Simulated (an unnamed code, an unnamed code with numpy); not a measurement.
# RbTlF2 (invented, alpha-NaFeO2 type): hot electrons and the phonons, part 2 of 4

How does electronic heating change the bonding of RbTlF2 (invented, alpha-NaFeO2 type)? The cell was relaxed beforehand at this level; its volume lies 1.9 % over that of the starting entry.

unnamed code; DFT PBE, scalar-relativistic, plane waves, PAW.

So far. Step 3 (Ground state, smearing width 0.05 eV, width 0.05 eV): At this level the gap is 3.61 eV on the k-mesh of the self-consistent run, which can miss the band edges. The relaxed cell has a = 4.035, c = 19.871 Å (conventional setting).

## 4. Phonons, smearing width 0.05 eV, width 0.05 eV

Phonons follow from the second derivative of the energy, found here by linear response.

input.yaml reads:

```yaml
crystal:
  lattice:
    - [2.0174741697, 1.1647892549, 6.623657364]
    - [-2.0174741697, 1.1647892549, 6.623657364]
    - [0.0, -2.3295785099, 6.623657364]
  atoms:
    - { symbol: Rb, position: [1.0, 0.0, 0.0] }
    - { symbol: Tl, position: [0.5, 0.5, 0.5] }
    - { symbol: F, position: [0.2500922302, 0.2500922302, 0.2500922302] }
    - { symbol: F, position: [0.7499077698, 0.7499077698, 0.7499077698] }
kpoints:
  mp_grid: { grid: [9, 9, 9] }
hamiltonian:
  xc: pbe
scf:
  occupations: { method: fermi_dirac, width: 0.05 }
  n_extra_bands: 10
output:
  eigenvalues: true
phonons:
  method: dfpt
```

Launch:

```sh
dft run input.yaml --threads 4 --pin off --max-ram 8192MiB --backend cpu --events-out ev --progress --plain --runs-dir out
```

Numbers of over 12 decimals in the logs are rounded to 6 here.

What it wrote:

```text
[...]
Crystal: 4 atoms, lattice volume = 93.391 Å³
Basis set: ecut = 420 eV, 1853 PW (Γ), exchange–correlation on 96×96×96 points (8 copies of the dense FFT grid, shifted against one another)
Bands: 28, of which v1, the nominal top of the filled ones, is band 18 counted from 1 (17 counted from 0)
Symmetry: 12 space group operations
k-points: 205 of 729 (irreducible under 2 space group operations, time reversal used)
[...]
SCF iter   1: F=—  HF=-16331.392723 eV  |F-HF|=—  |Δ(HF+E_count)|=         —  Δρ=7.06e-4  dr2=4.01e-4  ethr=1.77e-3  ⟨swp⟩=7.2  Hψ=28806  notcnv=0  defer=119
[...]
SCF iter   9: F=-16331.392858 eV  HF=-16331.392858 eV  |F-HF|=3.64e-12  |Δ(HF+E_count)|=  1.02e-10  Δρ=6.02e-8  dr2=5.21e-12  ethr=1.00e-12  ⟨swp⟩=10.3  Hψ=33588  notcnv=0
SCF 1 converged in 9 iterations: F = -16331.392858 eV  dr2 = 5.21e-12
[...]
DFPT response loops at Γ: preconditioner auto → Resta (q_TF=auto, 2.328 Å⁻¹)  ε∞=4.1 (no band partly filled); β = 1.00, the filter's whole step (`scf.mixing.beta` (0.50) is not read by the response loops at its default; to damp them type it under 1.00, their step now; it binds the ground state too); Broyden in place of MSR1
SCF converged after 9 iterations
Free energy (F): -16331.392858 eV
[...]
Internal energy: -16331.392858 eV  (E = F + TS)
E sigma→0 (E₀):  -16331.392858 eV
Fermi energy:    5.282964 eV
[...]
--- Band table (eV; the first three rows and the last of 205) ---
  k-point 0: bands = [... 14 lower, 1.9907, 2.0211, 2.0211, 2.5010, 8.0897, 9.8670, 12.0988, 12.0988, ... 6 higher]
  k-point 1: bands = [... 14 lower, 1.9169, 2.0521, 2.0752, 2.7135, 8.1660, 10.0399, 11.0277, 11.8801, ... 6 higher]
  k-point 2: bands = [... 14 lower, 1.8400, 2.0519, 2.0919, 2.9682, 8.4123, 9.3708, 10.7012, 11.4990, ... 6 higher]
  k-point 204: bands = [... 14 lower, 1.9151, 2.0094, 2.0898, 2.9614, 7.2305, 10.7839, 10.9838, 11.6363, ... 6 higher]
--- Phonons (Γ-DFPT): 6 representative perturbations + reference, on 205 of 729 k-points (Σ response iterations 20) ---
  k mesh reduced under 2 symmetry operations, with k and −k counted as one. Each operation leaves every solved perturbation unchanged. A smaller set is not used because it would not reduce the number of displacements times k-points to solve
  ASR residual: 8.517e-5 → 0.000e0 eV/Å²; symmetrization residual: 3.098e-5 eV/Å²
  ASR residual per site (eV/Å²): 8.06e-5 8.52e-5 6.51e-5 6.51e-5
  Γ frequencies (cm⁻¹): 0.00 0.00 0.00 18.33 18.33 96.10 108.71 108.71 109.29 133.91 133.91 226.17
  non-analytic LO–TO correction: not included (Born effective charges unavailable; polar crystals: no LO–TO splitting at Γ)
```

The job ended after 1.9 min (4 threads of Arm Neoverse V1, shared host; peak memory 1.6 GiB; 7.3 min of CPU time).

Numbers from this step:

* VBM k: 0.1111, -0.2222, 0.4444
* point group: -3m

## 5. Ground state, smearing width 0.3 eV, width 0.3 eV

Against step 3, at the same geometry, the smearing width changes.

Changes to input.yaml since step 4:

```diff
@@ -15,7 +15,8 @@
 scf:
-  occupations: { method: fermi_dirac, width: 0.05 }
+  occupations: { method: fermi_dirac, width: 0.3 }
   n_extra_bands: 10
 output:
+  forces: true
+  stress: true
   eigenvalues: true
-phonons:
-  method: dfpt
+  populations: true
```

What it wrote:

```text
[...]
Crystal: 4 atoms, lattice volume = 93.391 Å³
Basis set: ecut = 420 eV, 1853 PW (Γ), FFT grids on a1−a3, a2−a3, a3, exchange–correlation on 54×54×96 points (8 copies of the dense FFT grid, shifted against one another)
Bands: 28, of which v1, the nominal top of the filled ones, is band 18 counted from 1 (17 counted from 0)
Symmetry: 12 space group operations
[...]
k-point 2: bands = [... 14 lower, 1.8391, 2.0510, 2.0909, 2.9675, 8.4120, 9.3709, 10.7008, 11.4991, ... 6 higher]
  k-point 84: bands = [... 14 lower, 1.9142, 2.0084, 2.0888, 2.9607, 7.2302, 10.7836, 10.9838, 11.6364, ... 6 higher]
--- Löwdin populations: 4 sites ---
  site symbol       q [e]
     0     Rb      8.1346
     1     Tl     12.4768
     2      F      7.6409
     3      F      7.6409
  spilling = 0.002965 (of n_electrons = 36.000000)
[key lines of the parts left out:]
SCF converged after 6 iterations
Free energy (F): -16331.393495 eV
Fermi energy:    5.488344 eV
P = ⅓ Tr σ = -0.0034 GPa (-0.034 kbar)
```

The job ended after 3.1 s (4 threads; peak memory 0.48 GiB).

Against step 3 (now smearing width 0.3 eV and width 0.3 eV), the free energy moves by -0.2 meV an atom and the gap on the ground-state mesh stays at 3.61 eV.

## 6. Phonons, smearing width 0.3 eV, width 0.3 eV

Against step 4, at the same geometry, the smearing width changes.

Changes to input.yaml since step 5:

```diff
@@ -18,5 +18,4 @@
 output:
-  forces: true
-  stress: true
   eigenvalues: true
-  populations: true
+phonons:
+  method: dfpt
```

What it wrote:

```text
[...]
Crystal: 4 atoms, lattice volume = 93.391 Å³
Basis set: ecut = 420 eV, 1853 PW (Γ), exchange–correlation on 96×96×96 points (8 copies of the dense FFT grid, shifted against one another)
Bands: 28, of which v1, the nominal top of the filled ones, is band 18 counted from 1 (17 counted from 0)
Symmetry: 12 space group operations
k-points: 205 of 729 (irreducible under 2 space group operations, time reversal used)
[...]
k-point 1: bands = [... 14 lower, 1.9158, 2.0510, 2.0741, 2.7127, 8.1657, 10.0393, 11.0277, 11.8803, ... 6 higher]
  k-point 2: bands = [... 14 lower, 1.8389, 2.0509, 2.0908, 2.9674, 8.4120, 9.3708, 10.7007, 11.4990, ... 6 higher]
  k-point 204: bands = [... 14 lower, 1.9140, 2.0083, 2.0887, 2.9606, 7.2302, 10.7835, 10.9838, 11.6364, ... 6 higher]
[...]
ASR residual: 3.648e-5 → 0.000e0 eV/Å²; symmetrization residual: 2.149e-5 eV/Å²
  ASR residual per site (eV/Å²): 2.24e-5 3.65e-5 4.98e-6 4.98e-6
[...]
[key lines of the parts left out:]
SCF converged after 9 iterations
Free energy (F): -16331.393495 eV
Fermi energy:    5.488231 eV
```

It took 2.2 min on 4 threads; peak memory 1.6 GiB; 8.3 min of CPU time.

Against step 4 (now smearing width 0.3 eV and width 0.3 eV), the free energy moves by -0.2 meV an atom and the gap on the ground-state mesh stays at 3.61 eV.

## 7. Ground state, smearing width 0.7 eV, width 0.7 eV

Against step 5, at the same geometry, the smearing width changes.

Changes to input.yaml since step 6:

```diff
@@ -15,7 +15,8 @@
 scf:
-  occupations: { method: fermi_dirac, width: 0.3 }
+  occupations: { method: fermi_dirac, width: 0.7 }
   n_extra_bands: 10
 output:
+  forces: true
+  stress: true
   eigenvalues: true
-phonons:
-  method: dfpt
+  populations: true
```

What it wrote:

```text
[...]
Crystal: 4 atoms, lattice volume = 93.391 Å³
Basis set: ecut = 420 eV, 1853 PW (Γ), FFT grids on a1−a3, a2−a3, a3, exchange–correlation on 54×54×96 points (8 copies of the dense FFT grid, shifted against one another)
Bands: 28, of which v1, the nominal top of the filled ones, is band 18 counted from 1 (17 counted from 0)
Symmetry: 12 space group operations
[...]
k-point 2: bands = [... 14 lower, 1.7317, 1.9431, 1.9803, 2.8893, 8.3931, 9.3787, 10.6444, 11.5202, ... 6 higher]
  k-point 84: bands = [... 14 lower, 1.8056, 1.8999, 1.9784, 2.8790, 7.2062, 10.7442, 10.9881, 11.6534, ... 6 higher]
--- Löwdin populations: 4 sites ---
  site symbol       q [e]
     0     Rb      8.1382
     1     Tl     12.5163
     2      F      7.6202
     3      F      7.6202
  spilling = 0.002919 (of n_electrons = 36.000000)
[key lines of the parts left out:]
SCF converged after 7 iterations
Free energy (F): -16331.532653 eV
Fermi energy:    5.619566 eV
P = ⅓ Tr σ = 0.3362 GPa (3.362 kbar)
```

Wall time 3.3 s (4 threads); peak memory 0.48 GiB.

Against step 5 (now smearing width 0.7 eV and width 0.7 eV), the free energy moves by -34.8 meV an atom, the gap on the ground-state mesh goes from 3.61 to 3.64 eV, the pressure goes from 0.00 to 0.34 GPa and the direct gap on the ground-state mesh goes from 4.02 eV to 4.07 eV.

## 8. Phonons, smearing width 0.7 eV, width 0.7 eV

Against step 6, at the same geometry, the smearing width changes.

Changes to input.yaml since step 7:

```diff
@@ -18,5 +18,4 @@
 output:
-  forces: true
-  stress: true
   eigenvalues: true
-  populations: true
+phonons:
+  method: dfpt
```

What it wrote:

```text
[...]
Crystal: 4 atoms, lattice volume = 93.391 Å³
Basis set: ecut = 420 eV, 1853 PW (Γ), exchange–correlation on 96×96×96 points (8 copies of the dense FFT grid, shifted against one another)
Bands: 28, of which v1, the nominal top of the filled ones, is band 18 counted from 1 (17 counted from 0)
Symmetry: 12 space group operations
k-points: 205 of 729 (irreducible under 2 space group operations, time reversal used)
[...]
k-point 1: bands = [... 14 lower, 1.8069, 1.9404, 1.9651, 2.6294, 8.1526, 9.9849, 11.0387, 11.9050, ... 6 higher]
  k-point 2: bands = [... 14 lower, 1.7316, 1.9431, 1.9802, 2.8892, 8.3931, 9.3786, 10.6444, 11.5202, ... 6 higher]
  k-point 204: bands = [... 14 lower, 1.8056, 1.8999, 1.9784, 2.8789, 7.2062, 10.7442, 10.9881, 11.6534, ... 6 higher]
[...]
ASR residual: 3.056e-4 → 0.000e0 eV/Å²; symmetrization residual: 1.888e-5 eV/Å²
  ASR residual per site (eV/Å²): 3.06e-4 3.64e-5 8.59e-5 8.59e-5
[...]
[key lines of the parts left out:]
SCF converged after 10 iterations
Free energy (F): -16331.532653 eV
Fermi energy:    5.619513 eV
```

Run time: 2.4 min. Hardware: 4 threads; peak memory 1.7 GiB; 9.2 min of CPU time.

Against step 6 (now smearing width 0.7 eV and width 0.7 eV), the free energy moves by -34.8 meV an atom, the gap on the ground-state mesh goes from 3.61 to 3.64 eV and the direct gap on the ground-state mesh goes from 4.02 eV to 4.07 eV.

## 9. The series

This step: DFT PBE, scalar-relativistic, plane waves, PAW (unnamed code with numpy post-processing).

At the cell of the ground state; adiabatic phonons, no LO-TO term. Series, by row:

```
Fermi-Dirac width x as an electron temperature (eV)  electron temperature (K)  pressure change (GPa)  gap between the band sets (eV)  Fermi level - valence top (eV)  largest force component (eV/Å)  highest Γ mode (cm⁻¹)  lowest optical Γ mode (cm⁻¹)  lowest mode off Γ (cm⁻¹)
                                               0.05                       580                      0                           3.606                           1.902                         1.00e-4                  226.2                          18.3                         -
                                                0.3                      3481                  0.001                           3.606                           2.108                         2.00e-4                  225.8                          18.3                         -
                                                0.7                      8123                   0.34                           3.641                           2.296                          0.0633                  205.9                          23.5                         -
```

Frequency against Fermi-Dirac width x as an electron temperature:

```
Fermi-Dirac width x as an electron temperature (eV)  highest Γ mode (cm⁻¹)  lowest optical Γ mode (cm⁻¹)
                                              0.050                    226                          18.3
                                              0.300                    226                          18.3
                                              0.700                    206                          23.5
```

(Continued in part 3 of 4.)

[Launcher and loader lines and one remark on files are left out of these logs.]

[Logs are printed without paths, hosts, clocks, repeated set-up lines and the standing remarks that a program may print on its own settings, such as how far it seeks lower states.]

[Hosts, paths, dates, database ids (printed as entryN), source tags and the programs' standing remarks are cut or masked in the printed files.]
